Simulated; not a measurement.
Entries from a set of simulations; values are calculated unless marked as measured.

### Lattice dynamics of Be4P2O (built on the sites of a database entry of Ca4Sb2O)

The structure is tetragonal, space group I4/mmm (No. 139). Conventional cell: a = 3.583 Å, b = 3.583 Å, c = 10.943 Å, α = 90.00°, β = 90.00°, γ = 90.00°. Be has 2 O at 1.79 Å and 4 P at 2.40 Å nearest. Nearest to Be lie 1 O at 1.72 Å and 5 P at 2.15 to 2.54 Å and 4 Be at 2.48 Å. Nearest to P lie 9 Be at 2.15 to 2.54 Å. O has 6 Be at 1.72 to 1.79 Å nearest. Farther neighbours and most contacts between anions are not listed.

```xyz
7
Lattice="-1.7914 1.7914 5.4717 1.7914 -1.7914 5.4717 1.7914 1.7914 -5.4717" Properties=species:S:1:pos:R:3 pbc="T T T"
Be    0.0000    1.7914    0.0000
Be    1.7914    0.0000    0.0000
Be    0.0000    0.0000    3.7541
Be    0.0000    0.0000    7.1892
P     0.0000    0.0000    1.6008
P     0.0000    0.0000    9.3426
O     0.0000    0.0000    5.4717
```

```
method                                                  : DFT PBEsol, scalar-relativistic, plane waves, PAW
program                                                 : unnamed code
settings of one run                                     : cutoff 420 eV, 16×16×16 k-mesh, Methfessel-Paxton occupations, smearing width 0.2 eV, PAW set soft 2
cost                                                    : 4 runs, 5.8 min in all on 8 threads of Intel Xeon Platinum 8259CL at 2.50GHz (Skylake/Cascade Lake), shared host (the runs of this entry)
notes                                                   : The structure was built from a prototype and need not be the compound’s stable phase. With no gap, or one that is small against the smearing, the frequencies hang on the k mesh and the smearing, most of all near Kohn anomalies. The starting cell was built on a prototype and not taken from a measurement, so the phase need not exist. These are harmonic frequencies at zero temperature: anharmonic shifts, linewidths and thermal expansion are left out.
space group after relaxation (within 0.01 Å)            : I4/mmm
volume per atom                                         : 10.0 Å³
electronic character                                    : no gap on this mesh
highest optical mode at the zone centre (no LO-TO term) : 614 cm⁻¹
lowest optical zone-centre mode                         : -338 cm⁻¹
imaginary modes at Γ (the only wavevector solved)       : yes
```

A zone-centre mode is imaginary (338.0i cm⁻¹), so this structure is not a minimum of the energy. The optical modes at Γ span -338 to 614 cm⁻¹ (negative means imaginary).

[Logs are printed without paths, hosts, clocks, repeated set-up lines and the standing remarks that a program may print on its own settings, such as how far it seeks lower states.]

[Hosts, paths, dates, database ids (printed as entryN), source tags and the programs' standing remarks are cut or masked in the printed files.]
